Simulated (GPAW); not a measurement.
Records of electronic-structure calculations.

Settings that the conductance of disilanedithiol between two Au chains needs. The cell holds 18 atoms: 10 Au, 2 S, 4 H and 2 Si. Cell: a = 12.450 Å, b = 10.643 Å, c = 32.555 Å, α = 90.0°, β = 90.0°, γ = 90.0°. Regions: left lead, 5 atoms (5 Au); channel, 8 atoms (2 S, 4 H and 2 Si); right lead, 5 atoms (5 Au). Vacuum lies along a and b. The structure is stacked along c, and the current runs across the ab planes. The calculation used GPAW LCAO, PAW setups; Landauer transmission from Green's functions with principal layers (ASE), zero bias (and 1 further level or step) in GPAW 26.7.0, with DZP basis, LDA, grid spacing 0.2 Å, smearing width 0.1 eV, energies (-2, 2, 0.05) eV, broadening 0.0001 eV, 1×1×3 SCF mesh, 15 k-points along the leads, period 7.8 Å, temperature 200 K, bias (0.1, 0.2, 0.5, 1, 1.5, 2) V in one of its runs. The conductance at the base settings is 0.294 G₀, the range over the grid spacing (0.14 to 0.3 Å) is 0.293 to 0.294 G₀ and the range over the smearing (0.01 to 0.4 eV) is 0.0804 to 0.494 G₀. The range over the k-points along the lead (2 to 30) is 0.294 to 0.297 G₀ and the range over the k-points along the junction cell (1 to 6) is 0.292 to 0.294 G₀. It took 17 runs, 31 min in all on 2 threads of Arm Neoverse N1, shared host (the runs of this entry). At the base settings the conductance, averaged at 200 K, is 0.294 G₀. In the grid spacing, no value tried moves the conductance by 3 %. The geometry was built from estimated bond lengths and not relaxed, so the numbers describe this model structure. Spin-orbit coupling is left out, which matters for the heavy atoms here. Semilocal functionals put molecular levels too near the Fermi level, so such conductances usually come out too high, and chain electrodes have a sharper density of states than real ones. The currents use the zero-bias T(E) throughout, which holds only while the bias is small against the distance to the nearest feature.

[Hosts, paths, dates, database ids (printed as entryN), source tags and the programs' standing remarks are cut or masked in the printed files.]
